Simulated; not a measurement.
# TiSe2 (1H sheet): how robust is the cRPA U?, part 2 of 2

Wanted: the sensitivity and cost of U and J for TiSe2 (1H sheet).

Constrained RPA on PBE, plane waves, PAW.

So far. Step 4 (Changed: 3×3×1 mesh): On the Ti d shell, screening brings the on-site interaction from 12.2 eV down to U = 1.85 eV. Step 5 (Changed: smooth pair densities): On the Ti d shell, screening brings the on-site interaction from 12.2 eV down to U = 2.02 eV.

## 7. Changed: a keyword of another program

File input.yaml:

```yaml
crystal:
  lattice:
    - [-3.02516124, 1.74657765, 0.0]
    - [0.0, -3.49315531, 0.0]
    - [0.0, 0.0, 30.36808379]
  atoms:
    - { symbol: Ti, position: [0.0, 0.0, 0.3120989803] }
    - { symbol: Se, position: [0.3333333333, 0.6666666667, 0.3654048264] }
    - { symbol: Se, position: [0.3333333333, 0.6666666667, 0.2587931342] }
  periodic: [true, true, false]
kpoints:
  mp_grid: { grid: [9, 9, 1] }
hamiltonian:
  xc: pbe
scf:
  occupations: { method: gaussian, width: 0.08 }
  n_extra_bands: 19
  max_iter: 150
  lower_state_search: "off"
output:
  crpa:
    kmesh: [6, 6, 1]
    target_bands: [c1, c5]
    projections: [{ species: Ti, l: d, shell: 3 }]
    NCRPA_BANDS: 1
```

Started as:

```
$ dft run input.yaml --threads 8 --pin off --max-ram 14745MiB --backend cpu --events-out ev --progress --plain --runs-dir out
```

Numbers of over 12 decimals in the logs are rounded to 6 here.

The program printed:

```text
Error: YAML parse error: error: line 25 column 5: unknown field `NCRPA_BANDS`, expected one of accuracy, bounded_pairs, pair_densities, n_empty_bands, n_guard_bands, ecut_chi, kmesh, target_bands, projections
  --> <input>:25:5
   |
23 |     target_bands: [c1, c5]
24 |     projections: [{ species: Ti, l: d, shell: 3 }]
25 |     NCRPA_BANDS: 1
   |     ^ unknown field `NCRPA_BANDS`, expected one of accuracy, bounded_pairs, pair_densities, n_empty_bands, n_guard_bands, ecut_chi, kmesh, target_bands, projections
```

Run time: 0.02 s. Hardware: 8 threads of Arm Neoverse V1, shared host; peak memory 0.023 GiB.

The program refused the input before any cycle.

The program's message: “Error: YAML parse error: error: line 25 column 5: unknown field `NCRPA_BANDS`, expected one of accuracy, bounded_pairs, pair_densities, n_empty_bands, n_guard_bands, ecut_chi, kmesh, target_bands, pro …”

The fault put into this input: a keyword of another program.

## 8. Changed: PBEsol

This step: constrained RPA on PBEsol, plane waves, PAW.

Edit input.yaml of step 7 so:

```diff
@@ -13,3 +13,3 @@
 hamiltonian:
-  xc: pbe
+  xc: pbesol
 scf:
@@ -24,2 +24 @@
     projections: [{ species: Ti, l: d, shell: 3 }]
-    NCRPA_BANDS: 1
```

The program printed:

```text
[...]
Crystal: 3 atoms, lattice volume = 320.910 Å³
Basis set: ecut = 420 eV, 6239 PW (Γ)
Bands: 41, of which v1, the nominal top of the filled ones, is band 22 counted from 1 (21 counted from 0)
Symmetry: 12 space group operations
[...]
k-points: 12 of 81 (time reversal used)
[...]
χ-basis size per q: N_G = 1125..1191
[...]
screened: U = 1.9503 eV, U' = 1.4032 eV, J = 0.2518 eV
      screened d-shell averages: U_bar = F0 = 1.5126 eV, J_bar = 0.3613 eV
      screened, to within: U = 3.1e-3 eV, U' = 3.1e-3 eV, J = 5.1e-4 eV
      screened d-shell averages, to within: U_bar = 2.2e-3 eV, J_bar = 7.5e-4 eV
      bare: V = 12.1327 eV, V' = 11.2856 eV, J = 0.3817 eV
      bare d-shell averages: V_bar = F0 = 11.4550 eV, J_bar = 0.5511 eV
[...]
[key lines of the parts left out:]
SCF converged after 7 iterations
Free energy (F): -13325.256564 eV
Fermi energy:    -5.940247 eV
```

Elapsed: 2.8 min, on 8 threads; peak memory 2.9 GiB.

Numbers from this step:

* U: 1.950 eV
* U prime (inter-orbital): 1.403 eV
* J: 0.2518 eV
* bare V: 12.13 eV
* bare J: 0.3817 eV
* stated bound on U: 0.003076 eV
* U over bare V: 0.1608
* electrons in the window: 0
* head of the constrained inverse dielectric matrix: 0.3957
* least eigenvalue of the projection's overlap: 0.4229
* target functions: 5
* bands in the sums: 54
* width of the target bands: 3.467 eV
* weight of the projected orbitals in the window: 0.6817

On the Ti d shell, screening brings the on-site interaction from 12.1 eV down to U = 1.95 eV.

## 9. Changed: strain -1.5%

This step: constrained RPA on PBE, plane waves, PAW.

The cell differs from the one that the last finished run ended in (a 3.493 → 3.441 Å, b 3.493 → 3.441 Å).

Edit input.yaml of step 8 so:

```diff
@@ -2,4 +2,4 @@
   lattice:
-    - [-3.02516124, 1.74657765, 0.0]
-    - [0.0, -3.49315531, 0.0]
+    - [-2.9797838214, 1.7203789852, 0.0]
+    - [0.0, -3.4407579804, 0.0]
     - [0.0, 0.0, 30.36808379]
@@ -13,3 +13,3 @@
 hamiltonian:
-  xc: pbesol
+  xc: pbe
 scf:
@@ -24 +24,6 @@
     projections: [{ species: Ti, l: d, shell: 3 }]
+  local_orbitals:
+    kmesh: [12, 12, 1]
+    orbitals: [{ species: Ti, l: d, shell: 3 }]
+    window: { bands: [c1, c5] }
+    seedname: lo
```

The program printed:

```text
[...]
Crystal: 3 atoms, lattice volume = 311.355 Å³
Basis set: ecut = 420 eV, 6017 PW (Γ)
Bands: 41, of which v1, the nominal top of the filled ones, is band 22 counted from 1 (21 counted from 0)
Symmetry: 12 space group operations
[...]
k-points: 12 of 81 (time reversal used)
[...]
χ-basis size per q: N_G = 1109..1155
[...]
screened: U = 1.8897 eV, U' = 1.3465 eV, J = 0.2511 eV
      screened d-shell averages: U_bar = F0 = 1.4552 eV, J_bar = 0.3597 eV
      screened, to within: U = 2.9e-3 eV, U' = 2.9e-3 eV, J = 5.1e-4 eV
      screened d-shell averages, to within: U_bar = 2.0e-3 eV, J_bar = 7.5e-4 eV
      bare: V = 12.0760 eV, V' = 11.2378 eV, J = 0.3794 eV
      bare d-shell averages: V_bar = F0 = 11.4054 eV, J_bar = 0.5470 eV
[...]
[key lines of the parts left out:]
SCF converged after 8 iterations
Free energy (F): -13440.815609 eV
Fermi energy:    -5.808549 eV
```

The job ended after 2.5 min (8 threads; peak memory 2.9 GiB).

This step gave:

```
U                                                 : 1.890 eV
U prime (inter-orbital)                           : 1.347 eV
J                                                 : 0.2511 eV
bare V                                            : 12.08 eV
bare J                                            : 0.3794 eV
stated bound on U                                 : 0.002869 eV
U over bare V                                     : 0.1565
electrons in the window                           : 0
head of the constrained inverse dielectric matrix : 0.3736
least eigenvalue of the projection's overlap      : 0.4121
target functions                                  : 5
bands in the sums                                 : 54
r.m.s. miss of the model bands                    : 0.001670 eV
width of the target bands                         : 3.615 eV
weight of the projected orbitals in the window    : 0.6764
```

On the Ti d shell, screening brings the on-site interaction from 12.1 eV down to U = 1.89 eV.

## 10. Side by side

Times are wall times on 8 threads of Arm Neoverse V1, shared host, good to a factor of about two.

```tsv
run	bare V (eV)	U (eV)	J (eV)	bound on U (eV)	width (eV)	time
target window	12.20	2.013	0.255	0.0032	3.39	2.9 min
9×9×1 mesh	12.17	2.072	0.254	0.0033	3.39	9.1 min
3×3×1 mesh	12.24	1.852	0.246	0.0036	3.39	39 s
smooth pair densities	12.20	2.022	0.259	0.0023	3.39	2.6 min
PBEsol	12.13	1.950	0.252	0.0031	3.47	2.8 min
strain -1.5%	12.08	1.890	0.251	0.0029	3.62	2.5 min
```

## 11. Outcome

| Item | Value |
| --- | --- |
| target window | U 2.01 eV, J 0.25 eV |
| 9×9×1 mesh | U 2.07 eV, J 0.25 eV |
| 3×3×1 mesh | U 1.85 eV, J 0.25 eV |
| smooth pair densities | U 2.02 eV, J 0.26 eV |
| PBEsol | U 1.95 eV, J 0.25 eV |
| strain -1.5% | U 1.89 eV, J 0.25 eV |

In words: 9×9×1 mesh moves U by +0.06 eV at 3.2 times the time. 3×3×1 mesh moves U by −0.16 eV at 0.22 times the time. Smooth pair densities moves U by +0.01 eV. PBEsol moves U by −0.06 eV. Strain -1.5% moves U by −0.12 eV. The printed bound covers the solver alone, not the mesh. The parent state is non-magnetic and the interaction static (zero frequency); U depends on the window and the orbitals, so it belongs to this model alone.

[Paths, hosts, dates, memory and timing lines, banners, echoed tables and standing remarks are left out of the program output.]

[Logs are printed without paths, hosts, clocks, repeated set-up lines and the standing remarks that a program may print on its own settings, such as how far it seeks lower states.]

[Runs of the session that timed out or met a known fault of the program may be left out.]

[Hosts, paths, dates, database ids (printed as entryN), source tags and the programs' standing remarks are cut or masked in the printed files.]
